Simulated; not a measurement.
# Which metal contacts honeycomb BAs? The Schottky-Mott estimate

If a metal and one layer of honeycomb BAs lined up by their vacuum levels alone, the barrier for electrons would be the work function less the affinity, and that for holes the ionisation energy less the work function. What does that give for common contact metals?

How it was computed: unnamed code, plane waves with PAW datasets (the program's set soft_2), PBE. Layers: cell and atoms relaxed with a dispersion term, band edges read against the vacuum level. Here the gap is 0.76 eV, the ionisation energy 4.90 eV and the affinity 4.14 eV. Metals: relaxed slabs of 7 layers at the tabulated experimental lattice constant, Fermi-Dirac smearing of 0.1 eV, Ni with spin. Labels allow 0.1 eV either way.

Results:

| metal | work function (eV) | barrier for electrons (eV) | barrier for holes (eV) | by the rule |
| --- | --- | --- | --- | --- |
| Sc(0001) | 3.59 | −0.55 | 1.31 | no barrier for electrons |
| Al(111) | 4.03 | −0.11 | 0.87 | no barrier for electrons |
| Hf(0001) | 4.33 | 0.19 | 0.57 | favours electrons |
| Ti(0001) | 4.37 | 0.23 | 0.53 | favours electrons |
| Ag(111) | 4.49 | 0.35 | 0.41 | mid-gap |
| Mo(110) | 4.56 | 0.42 | 0.34 | mid-gap |
| Cu(111) | 4.82 | 0.68 | 0.08 | at the valence edge |
| W(110) | 4.84 | 0.70 | 0.06 | at the valence edge |
| Ru(0001) | 5.01 | 0.87 | −0.11 | no barrier for holes |
| Ni(111) | 5.06 | 0.92 | −0.16 | no barrier for holes |
| Pd(111) | 5.24 | 1.10 | −0.34 | no barrier for holes |
| Au(111) | 5.27 | 1.13 | −0.37 | no barrier for holes |
| Pt(111) | 5.71 | 1.57 | −0.81 | no barrier for holes |

What this shows: By the rule the Fermi level lies over the conduction edge for 2, inside the gap for 6 and under the valence edge for 5 of the 13 metals. The middle of the gap lies 4.52 eV under the vacuum level: metals with a smaller work function favour electrons, those with a larger one holes. Worked for Cu(111): 4.82 − 4.14 = 0.68 eV and 4.90 − 4.82 = 0.08 eV, which add up to the gap, 0.76 eV.

Caveats: This is the limit without any interaction. A real contact lowers the metal's work function by compressing its electron tail, moves charge and can pin the Fermi level, so barriers at bonded contacts depend far less on the metal; van der Waals contacts come nearer to the rule. The layer is built from a prototype, and its stability was not tested. PBE gaps usually lie under quasiparticle gaps, which makes the two barriers together too small, and a missing barrier can be an artefact of that. Spin-orbit coupling is left out. The table is a selection: not every member that was run is listed.

Measured cost of this study's runs, whether or not they are used above, on shared hosts:

| run | level | formula | atoms | k-mesh | cutoff | hardware | runs | wall time |
| --- | --- | --- | --- | --- | --- | --- | --- | --- |
| cell relaxation | PBE-D3(BJ) | BAs | 2 | 12×12×1 | 420 eV | 2 threads of Arm Neoverse V2 | 1 | 13 s |
| SCF, bands and DOS | PBE-D3(BJ) | BAs | 2 | 18×18×1 | 420 eV | 2 threads of Arm Neoverse V2 | 1 | 5.8 s |
| SCF and bands | PBE-D3(BJ) | BAs | 2 | 18×18×1 | 420 eV | 2 threads of Arm Neoverse V2 | 2 | 5.9 s each |
| SCF | PBE | Sc | 7 | 14×14×1 | 420 eV to 1350 eV | 2 threads of Intel Xeon 6975P-C (Granite Rapids) | 3 | 40 s to 3.2 min each |
| SCF | LDA | Sc | 7 | 14×14×1 | 420 eV to 1061.2 eV | 2 threads of Intel Xeon 6975P-C (Granite Rapids) | 2 | 42 s to 3.1 min each |
| SCF | PBEsol | Sc | 7 | 14×14×1 | 420 eV | 2 threads of Intel Xeon 6975P-C (Granite Rapids) | 1 | 42 s |
| SCF | RPBE | Sc | 7 | 14×14×1 | 420 eV | 2 threads of Intel Xeon 6975P-C (Granite Rapids) | 1 | 43 s |
| SCF | r2SCAN | Sc | 7 | 14×14×1 | 500 eV | 2 threads of Intel Xeon 6975P-C (Granite Rapids) | 1 | 67 s |
| relaxation of atoms | PBE | Sc | 7 | 14×14×1 | 420 eV | 2 threads of Intel Xeon 6975P-C (Granite Rapids) | 1 | 50 s |
| SCF | PBE | Al | 7 | 16×16×1 | 420 eV to 570 eV | 2 threads of Arm Neoverse V2 | 3 | 8.6 to 12 s each |
| SCF | LDA | Al | 7 | 16×16×1 | 420 eV to 598.7 eV | 2 threads of Arm Neoverse V2 | 2 | 8.1 to 12 s each |
| SCF | PBEsol | Al | 7 | 16×16×1 | 420 eV | 2 threads of Arm Neoverse V2 | 1 | 7.6 s |
| SCF | RPBE | Al | 7 | 16×16×1 | 420 eV | 2 threads of Arm Neoverse V2 | 1 | 7.6 s |
| SCF | r2SCAN | Al | 7 | 16×16×1 | 500 eV | 2 threads of Arm Neoverse V2 | 1 | 16 s |
| relaxation of atoms | PBE | Al | 7 | 16×16×1 | 420 eV | 2 threads of Arm Neoverse V2 | 1 | 13 s |
| SCF | PBE | Hf | 7 | 15×15×1 | 420 eV to 1230 eV | 4 threads of Intel Xeon 6975P-C (Granite Rapids) | 3 | 51 s to 2.9 min each |
| SCF | LDA | Hf | 7 | 15×15×1 | 420 eV to 789.1 eV | 4 threads of Intel Xeon 6975P-C (Granite Rapids) | 2 | 45 to 48 s each |
| SCF | PBEsol | Hf | 7 | 15×15×1 | 420 eV | 4 threads of Intel Xeon 6975P-C (Granite Rapids) | 1 | 49 s |
| SCF | RPBE | Hf | 7 | 15×15×1 | 420 eV | 4 threads of Intel Xeon 6975P-C (Granite Rapids) | 1 | 49 s |
| SCF | r2SCAN | Hf | 7 | 15×15×1 | 500 eV | 4 threads of Intel Xeon 6975P-C (Granite Rapids) | 1 | 85 s |
| relaxation of atoms | PBE | Hf | 7 | 15×15×1 | 420 eV | 4 threads of Intel Xeon 6975P-C (Granite Rapids) | 1 | 2.8 min |
| SCF | PBE, spin-orbit | Hf | 7 | 15×15×1 | 420 eV | 4 threads of Intel Xeon 6975P-C (Granite Rapids) | 1 | 5.3 min |
| SCF | PBE | Ti | 7 | 16×16×1 | 420 eV to 1230 eV | 2 threads of Arm Neoverse N1 | 3 | 63 s to 7.6 min each |
| SCF | LDA | Ti | 7 | 16×16×1 | 420 eV to 1142.9 eV | 2 threads of Arm Neoverse N1 | 2 | 63 s to 6.5 min each |
| SCF | PBEsol | Ti | 7 | 16×16×1 | 420 eV | 2 threads of Arm Neoverse N1 | 1 | 62 s |
| SCF | RPBE | Ti | 7 | 16×16×1 | 420 eV | 2 threads of Arm Neoverse N1 | 1 | 60 s |
| SCF | r2SCAN | Ti | 7 | 16×16×1 | 500 eV | 2 threads of Arm Neoverse N1 | 1 | 2.1 min |
| relaxation of atoms | PBE | Ti | 7 | 16×16×1 | 420 eV | 2 threads of Arm Neoverse N1 | 1 | 3.1 min |
| SCF | PBE | various | 7 | 16×16×1 to 18×18×1 | 420 eV to 1800 eV | 4 threads of Arm Neoverse N1 | 24 | 37 s to 23 min each |
| SCF | LDA | various | 7 | 16×16×1 to 18×18×1 | 420 eV to 1251.7 eV | 4 threads of Arm Neoverse N1 | 16 | 36 s to 5.9 min each |
| SCF | PBEsol | various | 7 | 16×16×1 to 18×18×1 | 420 eV | 4 threads of Arm Neoverse N1 | 8 | 37 s to 1.7 min each |
| SCF | RPBE | various | 7 | 16×16×1 to 18×18×1 | 420 eV | 4 threads of Arm Neoverse N1 | 8 | 36 s to 1.7 min each |
| SCF | r2SCAN | various | 7 | 16×16×1 to 18×18×1 | 500 eV | 4 threads of Arm Neoverse N1 | 8 | 73 s to 3.1 min each |
| relaxation of atoms | PBE | various | 7 | 16×16×1 to 18×18×1 | 420 eV | 4 threads of Arm Neoverse N1 | 8 | 82 s to 4.4 min each |
| SCF | PBE, spin-orbit | various | 7 | 16×16×1 to 17×17×1 | 420 eV | 4 threads of Arm Neoverse N1 | 7 | 4.8 to 13 min each |
| SCF | PBE, spin-polarised | Ni | 7 | 19×19×1 | 420 eV to 1400 eV | 4 threads of Arm Neoverse N1 | 2 | 2.9 to 15 min each |
| SCF | LDA, spin-polarised | Ni | 7 | 19×19×1 | 420 eV to 1333.4 eV | 4 threads of Arm Neoverse N1 | 2 | 3.7 to 14 min each |
| SCF | PBEsol, spin-polarised | Ni | 7 | 19×19×1 | 420 eV | 4 threads of Arm Neoverse N1 | 1 | 2.9 min |
| SCF | RPBE, spin-polarised | Ni | 7 | 19×19×1 | 420 eV | 4 threads of Arm Neoverse N1 | 1 | 2.8 min |
| SCF | r2SCAN, spin-polarised | Ni | 7 | 19×19×1 | 500 eV | 4 threads of Arm Neoverse N1 | 1 | 34 min |
| relaxation of atoms | PBE, spin-polarised | Ni | 7 | 19×19×1 | 420 eV | 4 threads of Arm Neoverse N1 | 1 | 4.9 min |
